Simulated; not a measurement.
**HfC/BP/TaC: conductance against the thickness of the layer**

Aim: the conductance of HfC/BP/TaC junctions as the barrier thickens. The lower electrode is HfC rock salt(111), the upper one TaC rock salt(111); the barrier is BP zinc blende(111) (whole bilayers). In the first transport cell, after relaxation, the nearest pair of electrode and barrier is C–P at 2.42 Å, at a slant, at the lower face and C–B at 2.90 Å, at a slant, too long for a bond, at the upper one. A gap without bonds adds to the barrier. All share a net of side 3.217 Å, which strains the lower electrode by -2.2 %, the upper one by +1.6 % and the barrier by +0.0 %, against typed lattice constants near PBE's. The first steps treat the bulk electrodes alone.

Calculated with an electronic-structure code; PBE DFT, plane waves, PAW files, in the first sound run; inputs show where later runs differ.

The structure was built from a prototype and need not be the compound's stable phase.

### Step 1. The structure

The structure is trigonal, space group R-3m (No. 166). Conventional cell: a = 3.217 Å, b = 3.217 Å, c = 8.176 Å, α = 90.00°, β = 90.00°, γ = 120.00°. Nearest to Hf lie 6 C at 2.30 Å. C has 6 Hf at 2.30 Å nearest. Farther neighbours are not listed.

### Step 2. The strained electrode, electrode HfC rock salt(111)

The electrode is held to the junction's net and relaxed along the normal; its spacing is used for the ideal lead layers.

The input, input.yaml:

```yaml
crystal:
  lattice:
    - [3.217, 0.0, 0.0]
    - [-1.6085, 2.786003724, 0.0]
    - [0.0, 0.0, 8.1758556821]
  atoms:
    - { symbol: Hf, position: [0.0, 0.0, 0.0] }
    - { symbol: C, position: [0.3333333333, 0.6666666667, 0.1666666667] }
    - { symbol: Hf, position: [0.6666666667, 0.3333333333, 0.3333333333] }
    - { symbol: C, position: [0.0, 0.0, 0.5] }
    - { symbol: Hf, position: [0.3333333333, 0.6666666667, 0.6666666667] }
    - { symbol: C, position: [0.6666666667, 0.3333333333, 0.8333333333] }
kpoints:
  mp_grid: { grid: [12, 12, 4] }
scf:
  occupations: { method: fermi_dirac, width: 0.1 }
  max_iter: 150
hamiltonian:
  xc: pbe
relax:
  f_tol: 0.01
  max_steps: 40
  cell: { fix: [a, b, angles] }
```

Launch:

```
$ dft run input.yaml --threads 4 --pin off --max-ram 10240MiB --backend cpu --events-out ev --progress --plain --runs-dir out
```

Numbers of over 12 decimals in the logs are rounded to 6 here.

Output:

```text
Engine: dft, x86_64-unknown-linux-gnu
Pseudopotentials: kind: paw
Pseudopotential: Hf, paw, valence charge 26, recommended cutoff 420 eV (normal), Hf.paw
Pseudopotential: C, paw, valence charge 4, recommended cutoff 420 eV (normal), C.paw
Functional definition: PBE
  parameter kappa = 0.804
  parameter beta = 0.066725
  exchange = pbe_x(kappa = kappa, mu = beta*pi^2/3)
  correlation = pbe_c(beta = beta)
Crystal: 6 atoms, lattice volume = 73.277 Å³
Basis set: ecut = 420 eV, 1455 PW (Γ), exchange–correlation on 48×48×120 points (8 copies of the dense FFT grid, shifted against one another)
Bands: 54, of which v1, the nominal top of the filled ones, is band 45 counted from 1 (44 counted from 0)
Symmetry: 36 space group operations
Space group: R-3m (ITA 166), of the structure as read, at distance tolerance 4.2e-5 Å
k-points: 69 of 576
Non-local potential: Hf, projectors of the file, l = 0: 3, l = 1: 2, l = 2: 2, l = 3: 3
Non-local potential: C, projectors of the file, l = 0: 2, l = 1: 2, l = 2: 1
PAW form: soft (Blöchl's): semilocal exchange-correlation on the pseudo side does not see the compensation charge
PAW one-centre angular grid: Hf, 590 points (default); XC on 64 Gauss nodes
PAW one-centre angular grid: C, 110 points (default); XC on 64 Gauss nodes
Initial density: superposition of atomic densities (neutral atoms: chi_scale 0, normalization atom), corrected by the library's trained network
Initial wavefunctions: pseudopotential atomic-orbital guess
Functional: x = pbe(κ = 0.804, μ = 0.219515), c = pbe(β = 0.066725)
SCF iter   1: F=—  HF=-47922.316003 eV  |F-HF|=—  |Δ(HF+E_count)|=         —  Δρ=1.45e-3  dr2=1.33e-3  ethr=1.77e-3  ⟨swp⟩=4.9  Hψ=11060  notcnv=0  defer=5
preconditioner: auto → Kerker (q_TF=auto, 2.823 Å⁻¹)  [metal: Δε(μ)=0.016 eV  Ē_g=17.456 eV  σ=0.100 eV  W_gap=0.04  n_scr=36 (ndim 8)  ℏωp=39.8 eV  f_vac=0.000  D(μ)=0.76/eV (n_scr^D=2)]
SCF iter   2: F=—  HF=-47922.315683 eV  |F-HF|=—  |Δ(HF+E_count)|=   3.20e-4  Δρ=7.29e-4  dr2=2.19e-4  ethr=1.48e-6  ⟨swp⟩=2.2  Hψ=7275  notcnv=0  defer=22
SCF iter   3: F=—  HF=-47922.315716 eV  |F-HF|=—  |Δ(HF+E_count)|=   3.32e-5  Δρ=2.79e-4  dr2=3.24e-5  ethr=2.43e-7  ⟨swp⟩=2.1  Hψ=5986  notcnv=0  defer=22
SCF iter   4: F=—  HF=-47922.315719 eV  |F-HF|=—  |Δ(HF+E_count)|=   2.36e-6  Δρ=1.02e-4  dr2=6.85e-6  ethr=3.60e-8  ⟨swp⟩=2.3  Hψ=6884  notcnv=0  defer=22
SCF iter   5: F=—  HF=-47922.315713 eV  |F-HF|=—  |Δ(HF+E_count)|=   5.56e-6  Δρ=3.98e-5  dr2=6.75e-7  ethr=7.61e-9  ⟨swp⟩=2.1  Hψ=6714  notcnv=0  defer=22
SCF iter   6: F=-47922.315713 eV  HF=-47922.315713 eV  |F-HF|=2.00e-9  |Δ(HF+E_count)|=   1.52e-7  Δρ=8.46e-6  dr2=2.72e-8  ethr=1.11e-10  ⟨swp⟩=5.0  Hψ=19058  notcnv=0
SCF 1 converged in 6 iterations: F = -47922.315713 eV  dr2 = 2.72e-8
  greatest PAW one-centre occupation: 0.998 electrons in one spin orbital (limit 2), on the Hf atom at site 4 (counted from 0), in its partial waves of l = 0
relax step   1: F+E_penalty+E_count = -47922.31571344 eV  Δ(F+E_penalty+E_count) = +0.000e0 eV  max|allowed force component| = 2.505e-26 eV/Å  Δτ_max = 0.0000 Å  P = +7.342 GPa  Ω = 73.277 Å³  fix = [a, b, alpha, beta, gamma]  reactions: a +11.870, b +11.870 GPa  (6 SCF iters, dr2 threshold 1.00e-7 eV, accepted)
Crystal: 6 atoms, lattice volume = 72.681 Å³
Initial density: handed on by an earlier stage of this run
Initial wavefunctions: those handed on with the density
iter 1 solved again at ethr=2.15e-6 eV; its pass at ethr=3.10e-3 eV (dr2=1.93e-3 eV) is discarded
SCF iter   1: F=—  HF=-47922.315631 eV  |F-HF|=—  |Δ(HF+E_count)|=         —  Δρ=1.47e-3  dr2=1.78e-3  ethr=2.15e-6  ⟨swp⟩=2.0  Hψ=16074  notcnv=0
preconditioner: auto → Kerker (q_TF=auto, 2.827 Å⁻¹)  [metal: Δε(μ)=0.062 eV  Ē_g=17.469 eV  σ=0.100 eV  W_gap=0.15  n_scr=36 (ndim 8)  ℏωp=39.9 eV  f_vac=0.000  D(μ)=0.75/eV (n_scr^D=2)]
SCF iter   2: F=—  HF=-47922.315260 eV  |F-HF|=—  |Δ(HF+E_count)|=   3.71e-4  Δρ=5.23e-4  dr2=1.85e-4  ethr=1.98e-6  ⟨swp⟩=2.0  Hψ=4993  notcnv=0
SCF iter   3: F=—  HF=-47922.315230 eV  |F-HF|=—  |Δ(HF+E_count)|=   2.99e-5  Δρ=1.75e-4  dr2=1.38e-5  ethr=2.05e-7  ⟨swp⟩=2.0  Hψ=6001  notcnv=0
SCF iter   4: F=—  HF=-47922.315226 eV  |F-HF|=—  |Δ(HF+E_count)|=   4.23e-6  Δρ=1.20e-4  dr2=8.35e-6  ethr=1.53e-8  ⟨swp⟩=2.0  Hψ=6806  notcnv=0
SCF iter   5: F=-47922.315225 eV  HF=-47922.315225 eV  |F-HF|=1.71e-7  |Δ(HF+E_count)|=   4.62e-7  Δρ=2.23e-5  dr2=4.11e-7  ethr=6.67e-10  ⟨swp⟩=4.1  Hψ=15222  notcnv=0
SCF 2 converged in 5 iterations: F = -47922.315225 eV  dr2 = 4.11e-7
relax step   2: F+E_penalty+E_count = -47922.31522508 eV  Δ(F+E_penalty+E_count) = +4.884e-4 eV  max|allowed force component| = 4.423e-26 eV/Å  Δτ_max = 0.0000 Å  P = +9.530 GPa  Ω = 72.681 Å³  energy of the carried Pulay correction = +9.539e-4 eV  fix = [a, b, alpha, beta, gamma]  (5 SCF iters, dr2 threshold 6.00e-7 eV, rejected (line search))
Crystal: 6 atoms, lattice volume = 73.035 Å³
iter 1 solved again at ethr=7.57e-7 eV; its pass at ethr=3.10e-3 eV (dr2=6.81e-4 eV) is discarded
SCF iter   1: F=—  HF=-47922.317540 eV  |F-HF|=—  |Δ(HF+E_count)|=         —  Δρ=8.67e-4  dr2=6.27e-4  ethr=7.57e-7  ⟨swp⟩=2.0  Hψ=16138  notcnv=0
preconditioner: auto → Kerker (q_TF=auto, 2.825 Å⁻¹)  [metal: Δε(μ)=0.081 eV  Ē_g=17.469 eV  σ=0.100 eV  W_gap=0.19  n_scr=36 (ndim 8)  ℏωp=39.8 eV  f_vac=0.000  D(μ)=0.76/eV (n_scr^D=2)]
SCF iter   2: F=—  HF=-47922.317409 eV  |F-HF|=—  |Δ(HF+E_count)|=   1.32e-4  Δρ=3.02e-4  dr2=6.13e-5  ethr=6.97e-7  ⟨swp⟩=2.0  Hψ=4994  notcnv=0
SCF iter   3: F=—  HF=-47922.317405 eV  |F-HF|=—  |Δ(HF+E_count)|=   3.97e-6  Δρ=1.01e-4  dr2=4.49e-6  ethr=6.81e-8  ⟨swp⟩=2.0  Hψ=6000  notcnv=0
SCF iter   4: F=—  HF=-47922.317403 eV  |F-HF|=—  |Δ(HF+E_count)|=   1.53e-6  Δρ=7.08e-5  dr2=2.81e-6  ethr=4.99e-9  ⟨swp⟩=2.0  Hψ=6823  notcnv=0
SCF iter   5: F=—  HF=-47922.317403 eV  |F-HF|=—  |Δ(HF+E_count)|=   7.90e-8  Δρ=1.19e-5  dr2=1.21e-7  ethr=3.12e-9  ⟨swp⟩=2.0  Hψ=4312  notcnv=0
SCF iter   6: F=—  HF=-47922.317403 eV  |F-HF|=—  |Δ(HF+E_count)|=   4.33e-8  Δρ=4.98e-6  dr2=1.75e-8  ethr=1.35e-10  ⟨swp⟩=2.0  Hψ=6847  notcnv=0
SCF iter   7: F=—  HF=-47922.317403 eV  |F-HF|=—  |Δ(HF+E_count)|=   4.49e-9  Δρ=1.04e-6  dr2=6.49e-10  ethr=1.94e-11  ⟨swp⟩=2.0  Hψ=6832  notcnv=0
SCF iter   8: F=-47922.317403 eV  HF=-47922.317403 eV  |F-HF|=1.46e-11  |Δ(HF+E_count)|=  1.31e-10  Δρ=2.12e-7  dr2=1.62e-11  ethr=1.00e-12  ⟨swp⟩=3.6  Hψ=17955  notcnv=0
SCF 3 converged in 8 iterations: F = -47922.317403 eV  dr2 = 1.62e-11
relax step   3: F+E_penalty+E_count = -47922.31740300 eV  Δ(F+E_penalty+E_count) = -1.690e-3 eV  max|allowed force component| = 4.663e-29 eV/Å  Δτ_max = 0.0000 Å  P = +8.221 GPa  Ω = 73.035 Å³  energy of the carried Pulay correction = +3.864e-4 eV  fix = [a, b, alpha, beta, gamma]  reactions: a +12.338, b +12.338 GPa  (8 SCF iters, accepted)
Initial wavefunctions: pseudopotential atomic-orbital guess (no wavefunctions were taken with the density)
iter 1 solved again at ethr=5.80e-9 eV; its pass at ethr=3.10e-3 eV (dr2=5.22e-6 eV) is discarded
SCF iter   1: F=—  HF=-47922.317043 eV  |F-HF|=—  |Δ(HF+E_count)|=         —  Δρ=1.34e-5  dr2=1.94e-8  ethr=5.80e-9  ⟨swp⟩=4.6  Hψ=25641  notcnv=0
preconditioner: auto → Kerker (q_TF=auto, 2.825 Å⁻¹)  [metal: Δε(μ)=0.080 eV  Ē_g=17.464 eV  σ=0.100 eV  W_gap=0.19  n_scr=36 (ndim 8)  ℏωp=39.8 eV  f_vac=0.000  D(μ)=0.76/eV (n_scr^D=2)]
SCF iter   2: F=—  HF=-47922.317045 eV  |F-HF|=—  |Δ(HF+E_count)|=   2.46e-6  Δρ=7.56e-6  dr2=8.44e-9  ethr=2.16e-11  ⟨swp⟩=3.4  Hψ=8470  notcnv=0
SCF iter   3: F=—  HF=-47922.317045 eV  |F-HF|=—  |Δ(HF+E_count)|=   1.01e-8  Δρ=4.46e-6  dr2=2.35e-9  ethr=9.38e-12  ⟨swp⟩=2.0  Hψ=6044  notcnv=0
SCF iter   4: F=—  HF=-47922.317045 eV  |F-HF|=—  |Δ(HF+E_count)|=   5.84e-9  Δρ=1.46e-6  dr2=2.63e-10  ethr=2.61e-12  ⟨swp⟩=2.5  Hψ=6161  notcnv=0
SCF iter   5: F=-47922.317045 eV  HF=-47922.317045 eV  |F-HF|=2.18e-11  |Δ(HF+E_count)|=  6.48e-10  Δρ=2.75e-7  dr2=1.07e-11  ethr=1.00e-12  ⟨swp⟩=5.3  Hψ=17697  notcnv=0
SCF 4 converged in 5 iterations: F = -47922.317045 eV  dr2 = 1.07e-11
relax step   4: F+E_penalty+E_count = -47922.31704531 eV  Δ(F+E_penalty+E_count) = +3.577e-4 eV  max|allowed force component| = 1.568e-28 eV/Å  Δτ_max = 0.0000 Å  P = +8.216 GPa  Ω = 73.035 Å³  fix = [a, b, alpha, beta, gamma]  reactions: a +12.335, b +12.335 GPa  stress off target by 2.29e-2 GPa on what of the cell is left free  SCF on the basis re-selected at this cell (its energy is not comparable with the rows above)  (5 SCF iters)
basis re-selected at this cell: Δ(F+E_penalty+E_count) = +3.577e-4 eV, ΔP = -0.005 GPa vs the last step (what re-selecting the basis moved, of the pressure what is left beyond the Pulay correction that the steps carried, after the strain that the cell walked since its last selection, with what the two solves' SCF thresholds leave and, on support functions, any second-order correction that the steps lacked; it is no m [...]
SCF converged after 5 iterations
Free energy (F): -47922.317045 eV
Harris-Foulkes:  -47922.317045 eV  (|F-HF|=2.18e-11)
Internal energy: -47922.290589 eV  (E = F + TS)
E sigma→0 (E₀):  -47922.303817 eV
Entropy (-TS):   -0.026456 eV (-4.409 meV/atom)
Fermi energy:    20.847911 eV
--- Per-component energies (eV) ---
  E_band       = 405.766110
  E_kinetic    = 1541.849973
  E_local      = -14702.635637  (includes V_loc(G=0)·N_el)
  E_nonlocal   = -3649.658842
  E_hartree    = 6977.763704
  E_xc         = -1049.356312
  E_vxc        = -984.285617  (∫ρ·V_xc dr)
  E_paw        = -21081.895086  (= ΣΔE_a)
  E_vpaw       = 4244.968573  (= ΣTr[D̂ρ^β])
  E_aug_tail   = 0.000016  (compensation charges beyond the density's cutoff)
  E_ewald      = -15958.358405
  E_smearing   = -0.026456  (= −TS)
  E_closure    = -0.000000  (closes the sum)
  Σ components = -47922.317045   (vs F -47922.317045, Δ=0.00e0)
--- Forces (eV/Å), atoms counted from 1 ---
  atom   1  Hf     0.00000000     0.00000000     0.00000000
  atom   2  C      0.00000000     0.00000000     0.00000000
  atom   3  Hf     0.00000000    -0.00000000    -0.00000000
  atom   4  C      0.00000000     0.00000000     0.00000000
  atom   5  Hf     0.00000000     0.00000000     0.00000000
  atom   6  C      0.00000000    -0.00000000    -0.00000000
  max |Σ_I F_I| component: 3.97e-28 eV/Å
--- Stress (GPa, compression-positive) ---
       12.335485       0.000000       0.000000
        0.000000      12.335485      -0.000000
        0.000000      -0.000000      -0.022879
  P = ⅓ Tr σ = 8.2160 GPa (82.160 kbar)
--- Relaxed structure (3 steps of the walk, 2 accepted, 1 SCFs on fresh bases) ---
  F+E_penalty+E_count = -47922.31704531 eV   max|allowed force component| = 1.568e-28 eV/Å   (the final SCF, on the basis selected at the relaxed cell)
  cell:  # Å, volume = 73.0348 Å³
    - [3.217000, 0, 0]
    - [-1.608500, 2.786004, 0]
    - [0, 0, 8.148870]
  atoms:
    - { symbol: Hf, position: [0, 0, 0] }
    - { symbol: C, position: [0.333333, 0.666667, 0.166667] }
    - { symbol: Hf, position: [0.666667, 0.333333, 0.333333] }
    - { symbol: C, position: [0, 0, 0.500000] }
    - { symbol: Hf, position: [0.333333, 0.666667, 0.666667] }
    - { symbol: C, position: [0.666667, 0.333333, 0.833333] }
```

It took 8 s on 4 threads of Intel Xeon 6975P-C (Granite Rapids), shared host; peak memory 0.61 GiB; 27 s of CPU time.

Relaxation path:

```
step  energy less that of the first step (eV)  largest force component (eV/Å)  pressure (GPa)  volume (Å³)
   1                                   0.0000                          0.0000            7.34        73.28
   2                                   0.0005                          0.0000            9.53        72.68
   3                                  -0.0017                          0.0000            8.22        73.03
  4*                                  -0.0013                          0.0000            8.22        73.03
```

Relaxation steps marked * repeat the geometry before them on a plane-wave basis chosen anew for their cell, so energy and pressure can jump there. Relaxation step 2 was tried and not accepted.

Forces are held to the 36 operations that the run works with; a distortion that breaks them can't arise in this run.

```
conventional cell, symmetrised  before  after  change
                         a (Å)   3.217  3.217  +0.0 %
                         b (Å)   3.217  3.217  +0.0 %
                         c (Å)   8.176  8.149  -0.3 %
              volume (Å³/atom)   12.21  12.17  -0.3 %
```

Final coordinates:

```xyz
6
Lattice="3.2170 0.0000 0.0000 -1.6085 2.7860 0.0000 0.0000 0.0000 8.1489" Properties=species:S:1:pos:R:3 pbc="T T T"
Hf    0.0000    0.0000    0.0000
C     0.0000    1.8573    1.3581
Hf    1.6085    0.9287    2.7163
C     0.0000    0.0000    4.0744
Hf    0.0000    1.8573    5.4326
C     1.6085    0.9287    6.7907
```

Numbers from this step:

* free energy: -47922.3170 eV
* Fermi energy: 20.85 eV
* pressure: 8.216 GPa

[end of part 1 of 6]

[Logs are printed without paths, hosts, clocks, repeated set-up lines and the standing remarks that a program may print on its own settings, such as how far it seeks lower states.]

[Hosts, paths, dates, database ids (printed as entryN), source tags and the programs' standing remarks are cut or masked in the printed files.]
